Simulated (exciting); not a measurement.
# Cl L₂,₃-edge absorption of AcClO, all-electron BSE

Wanted: the near-edge spectrum and the bound core excitons at the Cl L₂,₃ edge of AcClO.

Program: exciting sodium. Level of theory: X-ray absorption, core-level Bethe-Salpeter equation, exchange and statically screened direct term, Tamm-Dancoff, all-electron LAPW+lo LDA. Results are calculated unless marked as measured.

The database entry behind the starting cell is an old determination (1949), so it need not match the best structure at ambient conditions.

## 1. The starting structure

It takes space group P4/nmm (No. 129, tetragonal). Conventional cell: a = 4.250 Å, b = 4.250 Å, c = 7.080 Å, α = 90.00°, β = 90.00°, γ = 90.00°. Nearest to Ac lie 4 O at 2.48 Å and 6 Cl at 3.26 to 3.82 Å. Cl has 6 Ac at 3.26 to 3.82 Å and 4 O at 3.32 Å nearest. O has 4 Ac at 2.48 Å nearest. Farther neighbours and most contacts between anions are not listed.

As a file:

```
Ac Cl O
1.0
     4.25000    0.00000    0.00000
     0.00000    4.25000    0.00000
     0.00000    0.00000    7.08000
Ac Cl O
2 2 2
Direct
  0.50000 0.00000 0.82000
  0.00000 0.50000 0.18000
  0.50000 0.00000 0.36000
  0.00000 0.50000 0.64000
  0.50000 0.50000 0.00000
  0.00000 0.00000 0.00000
```

Differences between curves are given as r.m.s. difference over r.m.s. height.

## 2. The self-consistent potential

The species files are the program's own, with muffin-tin radii set in the input.

input.xml reads:

```
<input>
  <title>AcClO</title>
  <structure speciespath="." autormt="false" epslat="1.0e-5">
    <crystal>
      <basevect>8.0313360282 0.0000000000 0.0000000000</basevect>
      <basevect>0.0000000000 8.0313360282 0.0000000000</basevect>
      <basevect>0.0000000000 0.0000000000 13.3792609599</basevect>
    </crystal>
    <species speciesfile="Ac.xml" rmt="2.464">
      <atom coord="0.5000000000 0.0000000000 0.8200000000"/>
      <atom coord="0.0000000000 0.5000000000 0.1800000000"/>
    </species>
    <species speciesfile="Cl.xml" rmt="2.300">
      <atom coord="0.5000000000 0.0000000000 0.3600000000"/>
      <atom coord="0.0000000000 0.5000000000 0.6400000000"/>
    </species>
    <species speciesfile="O.xml" rmt="2.078">
      <atom coord="0.5000000000 0.5000000000 0.0000000000"/>
      <atom coord="0.0000000000 0.0000000000 0.0000000000"/>
    </species>
  </structure>
  <groundstate do="fromscratch" xctype="LDA_PW" ngridk="4 4 2" rgkmax="7" gmaxvr="14" nempty="8" swidth="0.001" maxscl="100" epsengy="1e-5"/>
</input>
```

Launch:

```console
> OMP_NUM_THREADS=1 mpirun -n 4 exciting
```

The program printed:

```text
EXCITING SODIUM started
********************************************************************************
* Ground-state run starting from atomic densities                              *
********************************************************************************
+ Starting initialization                                                      +
 Lattice vectors (cartesian) :
      8.0313360282      0.0000000000      0.0000000000
      0.0000000000      8.0313360282      0.0000000000
      0.0000000000      0.0000000000     13.3792609599
 Reciprocal lattice vectors (cartesian) :
      0.7823337593      0.0000000000      0.0000000000
      0.0000000000      0.7823337593      0.0000000000
      0.0000000000      0.0000000000      0.4696212538
 Unit cell volume                           :     862.9938855340
 Brillouin zone volume                      :       0.2874298620
 Species :    1 (Ac)
     parameters loaded from                 :    Ac.xml
     name                                   :    actinium
     nuclear charge                         :     -89.00000000
     electronic charge                      :      89.00000000
     atomic mass                            :  413795.68610000
     muffin-tin radius                      :       2.46400000
     # of radial points in muffin-tin       :     600
     atomic positions (lattice) :
       1 :   0.00000000  0.00000000  0.00000000
       2 :   0.50000000  0.50000000  0.36000000
 Species :    2 (Cl)
     parameters loaded from                 :    Cl.xml
     name                                   :    chlorine
     nuclear charge                         :     -17.00000000
     electronic charge                      :      17.00000000
     atomic mass                            :   64626.31859000
     muffin-tin radius                      :       2.30000000
     # of radial points in muffin-tin       :     300
     atomic positions (lattice) :
       1 :   0.00000000  0.00000000  0.54000000
       2 :   0.50000000  0.50000000  0.82000000
 Species :    3 (O)
     parameters loaded from                 :    O.xml
     name                                   :    oxygen
     nuclear charge                         :      -8.00000000
     electronic charge                      :       8.00000000
     atomic mass                            :   29165.12203000
     muffin-tin radius                      :       2.07800000
     # of radial points in muffin-tin       :     250
     atomic positions (lattice) :
       1 :   0.00000000  0.50000000  0.18000000
       2 :   0.50000000  0.00000000  0.18000000
 Total number of atoms per unit cell        :       6
 Spin treatment                             :    spin-unpolarised
 Number of Bravais lattice symmetries       :      16
 Number of crystal symmetries               :      16
 k-point grid                               :       4    4    2
 Total number of k-points                   :      12
 k-point set is reduced with crystal symmetries
 R^MT_min * |G+k|_max (rgkmax)              :       7.00000000
 Species with R^MT_min                      :       3 (O)
 Maximum |G+k| for APW functions            :       3.36862368
 Maximum |G| for potential and density      :      14.00000000
 G-vector grid sizes                        :      36    36    60
 Total number of G-vectors                  :   39879
 Maximum angular momentum used for
     APW functions                          :       8
     computing H and O matrix elements      :       8
     potential and density                  :       8
     inner part of muffin-tin               :       2
 Total nuclear charge                       :    -228.00000000
 Total electronic charge                    :     228.00000000
 Total core charge                          :     160.00000000
 Total valence charge                       :      68.00000000
 Number of empty states                     :       8
 Total number of valence states             :      43
 Maximum Hamiltonian size                   :     622
 Maximum number of plane-waves              :     576
 Total number of local-orbitals             :      46
 Exchange-correlation type                  :       3
     Perdew-Wang, Phys. Rev. B 45, 13244 (1992)
 Smearing scheme                            :    Gaussian
 Smearing width                             :       0.00100000
 Using multisecant Broyden potential mixing
+ Ending initialization                                                        +
********************************************************************************
* Groundstate module started                                                   *
********************************************************************************
 Output level for this task is set to normal
+ Self-consistent loop started                                                 +
 Density and potential initialised from atomic data
+ SCF iteration number :    1                                                  +
 Total energy                               :    -52612.78673640
 _______________________________________________________________
 Fermi energy                               :         0.24555827
 Kinetic energy                             :     63217.41328854
 Coulomb energy                             :   -114884.57005115
 Exchange energy                            :      -922.94945952
 Correlation energy                         :       -22.68051426
 DOS at Fermi energy (states/Ha/cell)       :         0.00000000
 Electron charges :
     core                                   :       160.00000000
     core leakage                           :         0.00034406
     valence                                :        68.00000000
     interstitial                           :         8.31742297
     charge in muffin-tin spheres :
                  atom     1    Ac          :        84.95319223
                  atom     2    Ac          :        84.95319223
                  atom     3    Cl          :        15.89728370
                  atom     4    Cl          :        15.89728370
                  atom     5     O          :         8.99081258
                  atom     6     O          :         8.99081258
     total charge in muffin-tins            :       219.68257703
     total charge                           :       228.00000000
 Estimated fundamental gap                  :         0.18917672
        valence-band maximum at    1      0.0000  0.0000  0.0000
     conduction-band minimum at    1      0.0000  0.0000  0.0000
[... further iterations ...]
| Convergence targets achieved. Performing final SCF iteration                 +
 Total energy                               :    -52616.37438059
 _______________________________________________________________
 Fermi energy                               :         0.26121744
 Kinetic energy                             :     63215.28996450
 Coulomb energy                             :   -114886.68423195
 Exchange energy                            :      -922.32981283
 Correlation energy                         :       -22.65030031
 DOS at Fermi energy (states/Ha/cell)       :         0.00000000
 Electron charges :
     core                                   :       160.00000000
     core leakage                           :         0.00033765
     valence                                :        68.00000000
     interstitial                           :         9.15011308
     charge in muffin-tin spheres :
                  atom     1    Ac          :        85.14677732
                  atom     2    Ac          :        85.14677732
                  atom     3    Cl          :        15.91915306
                  atom     4    Cl          :        15.91915306
                  atom     5     O          :         8.35901309
                  atom     6     O          :         8.35901309
     total charge in muffin-tins            :       218.84988692
     total charge                           :       228.00000000
 Estimated fundamental gap                  :         0.15016202
        valence-band maximum at    4      0.2500  0.2500  0.0000
     conduction-band minimum at    1      0.0000  0.0000  0.0000
+ Self-consistent loop stopped                                                 +
 STATE.OUT is written
********************************************************************************
* Groundstate module stopped                                                   *
********************************************************************************
 Total time spent (seconds)                 :        57.47
| EXCITING SODIUM stopped                                                      =
```

The job ended after 58 s (4 MPI ranks of Arm Neoverse V2, shared host).

The mesh shows a gap of 4.09 eV. Core levels (Dirac, from the valence top):

```
atom  level  energy (eV)
  Cl  1s1/2      -2733.5
  Cl  2s1/2       -243.6
  Cl  2p1/2       -184.6
  Cl  2p3/2       -182.9
```

## 3. A richer basis for the empty states

Each species file gets more local orbitals, built from u and its energy derivative at 0.15 Ha and u at 0.9 Ha.

input.xml is that of step 2.

SPECIES.xml, added lines reads:

```
<lo l="L">  <!-- L = 0, 1, 2, and 3 from Cs on -->
  <wf matchingOrder="0" trialEnergy="0.1500" searchE="false"/>
  <wf matchingOrder="1" trialEnergy="0.1500" searchE="false"/>
  <wf matchingOrder="0" trialEnergy="0.9000" searchE="false"/>
</lo>
```

Launch:

```console
> OMP_NUM_THREADS=1 mpirun -n 4 exciting
```

The program printed:

```text
EXCITING SODIUM started
********************************************************************************
* Ground-state run starting from atomic densities                              *
********************************************************************************
+ Starting initialization                                                      +
[... lattice and species ...]
 Spin treatment                             :    spin-unpolarised
 Number of Bravais lattice symmetries       :      16
[...]
valence-band maximum at    4      0.2500  0.2500  0.0000
     conduction-band minimum at    1      0.0000  0.0000  0.0000
+ Self-consistent loop stopped                                                 +
 STATE.OUT is written
********************************************************************************
* Groundstate module stopped                                                   *
********************************************************************************
 Total time spent (seconds)                 :        58.03
| EXCITING SODIUM stopped                                                      =
[key lines of the parts left out:]
Total energy                               :    -52616.37875379
Fermi energy                               :         0.26161448
```

The job ended after 60 s (4 MPI ranks).

Against the first ground state the total energy moves by -20 meV an atom and the gap by -0.02 eV.

(Part 1 of 3 ends here.)

[Banner, clock and machine lines of the logs are left out without a mark of their own.]

[Logs are printed without paths, hosts, clocks, repeated set-up lines and the standing remarks that a program may print on its own settings, such as how far it seeks lower states.]

[Hosts, paths, dates, database ids (printed as entryN), source tags and the programs' standing remarks are cut or masked in the printed files.]
